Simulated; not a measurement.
# What Li2TeH2O (built on the sites of a database entry of LiHO) distorts into, part 2 of 2

Aim: this structure of Li2TeH2O (built on the sites of a database entry of LiHO) is to be tested for unstable modes, and one is followed downhill.

DFT PBEsol, scalar-relativistic, plane waves, PAW.

So far. Step 5 (Energy along the mode, all amplitudes (two of the runs …): The lowest of the steps tried is at 0.22 Å, 1.02 meV/atom below the parent; the bottom of the well need not coincide with a step. Step 7 (The new phase in its own primitive cell): The largest force component left is 0.49 meV/Å and the pressure is -0.001 GPa, within the tolerances set. The cell now holds 13.08 Å³/atom.

The structure was built from a prototype and need not be the compound's stable phase.

**8. Modes of the new phase, k-mesh 8×8×6, occupations fixed**

A relaxed structure may still be a saddle point, so its zone-centre modes are computed. The response to a homogeneous field gives the Born charges and the dielectric tensor.

input.yaml reads:

```yaml
crystal:
  lattice:
    - [4.0145157849, 0.0, 0.0]
    - [0.0, 4.1075394274, 0.0]
    - [-0.0103121629, 0.0, 4.7606651468]
  atoms:
    - { symbol: Li, position: [0.9378701515, 0.0, 0.0780910121] }
    - { symbol: Li, position: [0.446287892, 0.5, 0.116114889] }
    - { symbol: H, position: [0.4371459124, 0.0, 0.3617788009] }
    - { symbol: H, position: [0.3640544075, 0.5, 0.6512336457] }
    - { symbol: O, position: [0.4389164092, 0.0, 0.1558209034] }
    - { symbol: Te, position: [0.941735991, 0.5, 0.636960749] }
kpoints:
  mp_grid: { grid: [8, 8, 6] }
hamiltonian:
  xc: pbesol
scf:
  occupations: { method: fixed }
output:
  eigenvalues: true
phonons:
  method: dfpt
  dielectric: true
  rigid_motions: translations
```

The run is started by

```
> dft run input.yaml --threads 8 --pin off --max-ram 14336MiB --backend cpu --events-out ev --progress --plain --runs-dir out
```

Elapsed: 41 s, on 8 threads of AMD EPYC 9R45, shared host; peak memory 3 GiB.

Numbers from this step:

```
sum-rule residual before enforcement                    : 3.17e-4 eV/Å²
miss of the charge sum rule                             : 0.01025 e
estimated error of the dielectric tensor                : 0.1470
estimated error of the Born charges                     : 0.04475 e
point group                                             : m
highest optical mode at the zone centre (no LO-TO term) : 3573 cm⁻¹
lowest optical zone-centre mode                         : -503.6 cm⁻¹
mean high-frequency dielectric constant                 : 5.291
largest Born charge (third of the trace)                : -1.731 e
top of the zone-centre spectrum with the field          : 3574 cm⁻¹
```

Without the LO-TO term. Patterns of degenerate modes are one choice out of their space. Modes at Γ, with each element's share of the kinetic energy (negative means imaginary):

| mode | frequency (cm⁻¹) | symmetry | Li % | H % | O % | Te % |
| --- | --- | --- | --- | --- | --- | --- |
| 1 | -503.6 | A'' | 0 | 99 | 0 | 1 |
| 2 | 0.0 | acoustic | 9 | 1 | 10 | 80 |
| 3 | 0.0 | acoustic | 9 | 1 | 10 | 80 |
| 4 | 0.0 | acoustic | 9 | 1 | 10 | 80 |
| 5 | 111.5 | A' | 48 | 4 | 29 | 19 |
| 6 | 118.5 | A'' | 38 | 3 | 40 | 19 |
| 7 | 136.9 | A' | 41 | 11 | 31 | 17 |
| 8 | 208.1 | A' | 88 | 4 | 6 | 2 |
| 9 | 250.0 | A' | 44 | 45 | 10 | 1 |
| 10 | 275.5 | A' | 41 | 35 | 24 | 1 |
| 11 | 301.7 | A'' | 58 | 1 | 41 | 0 |
| 12 | 316.9 | A' | 42 | 11 | 47 | 0 |
| 13 | 351.7 | A'' | 92 | 1 | 7 | 0 |
| 14 | 386.0 | A' | 75 | 3 | 22 | 0 |
| 15 | 601.8 | A' | 4 | 91 | 5 | 0 |
| 16 | 739.1 | A'' | 3 | 95 | 2 | 0 |
| 17 | 1781.2 | A' | 0 | 99 | 0 | 1 |
| 18 | 3572.9 | A' | 0 | 94 | 6 | 0 |

Displacements in mode 1 (-503.6 cm⁻¹), the largest set to 1:
```
Li1  0.00  0.01  0.00
Li2  0.00  0.00  0.00
H3   0.00  0.00  0.00
H4   0.00  1.00  0.00
O5   0.00  0.01  0.00
Te6  0.00 -0.01  0.00
```

Displacements in mode 8 (208.1 cm⁻¹), the largest set to 1:
```
Li1 -0.02  0.00 -0.80
Li2  0.09  0.00  1.00
H3  -0.10  0.00  0.21
H4  -0.03  0.00  0.71
O5   0.01  0.00  0.21
Te6  0.00  0.00 -0.04
```

High-frequency dielectric tensor, which the program warns is not settled by the k meshes in reach. Tensor:

|  | x | y | z |
| --- | --- | --- | --- |
| x | 7.084 | 0 | 0.006 |
| y | 0 | 4.391 | 0 |
| z | 0.006 | 0 | 4.397 |

Optical modes at the zone centre, without and with the macroscopic field of the longitudinal modes; each column is sorted by frequency, so a row need not hold one and the same mode. Modes with and without the field, by row:

| rank among optical modes | no field (cm⁻¹) | q along (1, 0, 0) (cm⁻¹) | q along (0, 1, 0) (cm⁻¹) | q along (0, 0, 1) (cm⁻¹) |
| --- | --- | --- | --- | --- |
| 1 | -503.6 | -503.6 | -499.4 | -503.6 |
| 2 | 111.5 | 118.5 | 111.5 | 111.6 |
| 3 | 118.5 | 131.3 | 126.3 | 118.5 |
| 4 | 136.9 | 138 | 136.9 | 146.8 |
| 5 | 208.1 | 208.2 | 208.1 | 208.1 |
| 6 | 250 | 254.5 | 250 | 254.4 |
| 7 | 275.5 | 295.8 | 275.5 | 281.9 |
| 8 | 301.7 | 301.7 | 316.9 | 301.7 |
| 9 | 316.9 | 317.9 | 346.4 | 351.7 |
| 10 | 351.7 | 351.7 | 386 | 386 |
| 11 | 386 | 409.3 | 400.1 | 448.5 |
| 12 | 601.8 | 631.1 | 601.8 | 601.8 |
| 13 | 739.1 | 739.1 | 770.6 | 739.1 |
| 14 | 1781 | 1784 | 1781 | 1781 |
| 15 | 3573 | 3573 | 3573 | 3574 |

Born charge (rows field, columns displacement) (e), principal values of the symmetric part by kind of site:

| atom | atoms with these values | low | middle | high | mean |
| --- | --- | --- | --- | --- | --- |
| Li1 | 1 | 0.89 | 1.21 | 1.43 | 1.18 |
| Li2 | 1 | 0.92 | 1.27 | 1.47 | 1.22 |
| H3 | 1 | 0.10 | 0.51 | 0.55 | 0.39 |
| H4 | 1 | -0.36 | -0.07 | 0.18 | -0.09 |
| O5 | 1 | -1.80 | -1.76 | -1.63 | -1.73 |
| Te6 | 1 | -1.30 | -1.01 | -0.58 | -0.97 |

In full for Li2:

```
1.27 0.00 0.04
0.00 0.92 0.00
0.00 0.00 1.47
```

Transverse modes; imaginary modes are left out. Lines of the infrared spectrum (strongest = 100):

| position (cm⁻¹) | label | relative intensity |
| --- | --- | --- |
| 112 | A' | 16 |
| 118 | A'' | 4.8 |
| 137 | A' | 9.1 |
| 208 | A' | 0.1 |
| 250 | A' | 23 |
| 276 | A' | 45 |
| 302 | A'' | 82 |
| 317 | A' | 100 |
| 352 | A'' | 5.7 |
| 386 | A' | 35 |
| 602 | A' | 64 |
| 739 | A'' | 51 |
| 1781 | A' | 22 |
| 3573 | A' | 7.1 |

Before it was imposed, the acoustic sum rule was missed by 3.2e-4 eV/Å² and the charge sum rule by 0.010 e. Small misses are needed for a sound result but don't prove that mesh and cutoff are converged. The lowest optical mode is imaginary, 503.6i cm⁻¹, so the energy falls along it.

The log warns of the k mesh: “the force constants stand on the 8×8×6 k-mesh, whose period is 10.80 times the interband length at k = (0.0000, 0.1250, 0.1667), direct gap 1.382 eV, under 14: take them and everything formed from them as unconverged”.

**9. Summary of results**

```yaml
unstable_mode_of_the_parent: q = (0, 0, 0), 312i cm⁻¹
depth_at_the_lowest_point_sampled: 1.02 meV/atom
largest_atomic_shift_at_that_point: 0.22 Å
space_group_reached_within_0p01_a: Pm
energy_gained_over_the_parent_first_relaxation_on_the_mesh_of_the_frozen_mode: 84.1 meV/atom
volume_per_atom_phase_reached: 13.1 Å³
gap_on_the_k_mesh_phase_reached: 0.365 eV
lowest_optical_zone_centre_mode_phase_reached: -504 cm⁻¹
highest_optical_mode_at_the_zone_centre_no_lo_to_term_phase_reached: 3573 cm⁻¹
```

Along this mode the structure falls into Pm, 84.1 meV/atom below the parent. At the parent's cell the well is 1.018 meV/atom deep on the steps tried, with its lowest point at a shift of 0.22 Å. Relaxing atoms and cell changes the gain by +83.04 meV/atom against the lowest step (energies at zero smearing). Most of the total comes from this relaxation. The new phase still has an imaginary mode at the zone centre of its cell, so it is a saddle point on the way to a lower structure. Of the 6 patterns followed to their end from this parent, this one ends 16.6 meV/atom above the lowest, P2. Another end point lies within 1 meV/atom; how such a difference moves with mesh and cutoff was not tested. Each path keeps the symmetry of its pattern, so a lower phase may lie along a pattern not tried. With the field response the log warns that the k mesh is coarse for the force constants too, so the frequencies may not be converged. The program warns that the interpolation holds no quadrupole term, so branches close to Γ can be off in this crystal. In at least one run the field response is not settled by the k meshes in reach, so its dielectric tensor, Born charges and longitudinal modes are rough. Spin-orbit coupling is left out, which can matter for the heavy elements here. A phonon run warned that its eigensolver left some bands unconverged in a pass. The starting cell was built on a prototype and not taken from a measurement, so the phase need not exist.

[Logs are printed without paths, hosts, clocks, repeated set-up lines and the standing remarks that a program may print on its own settings, such as how far it seeks lower states.]

[Hosts, paths, dates, database ids (printed as entryN), source tags and the programs' standing remarks are cut or masked in the printed files.]
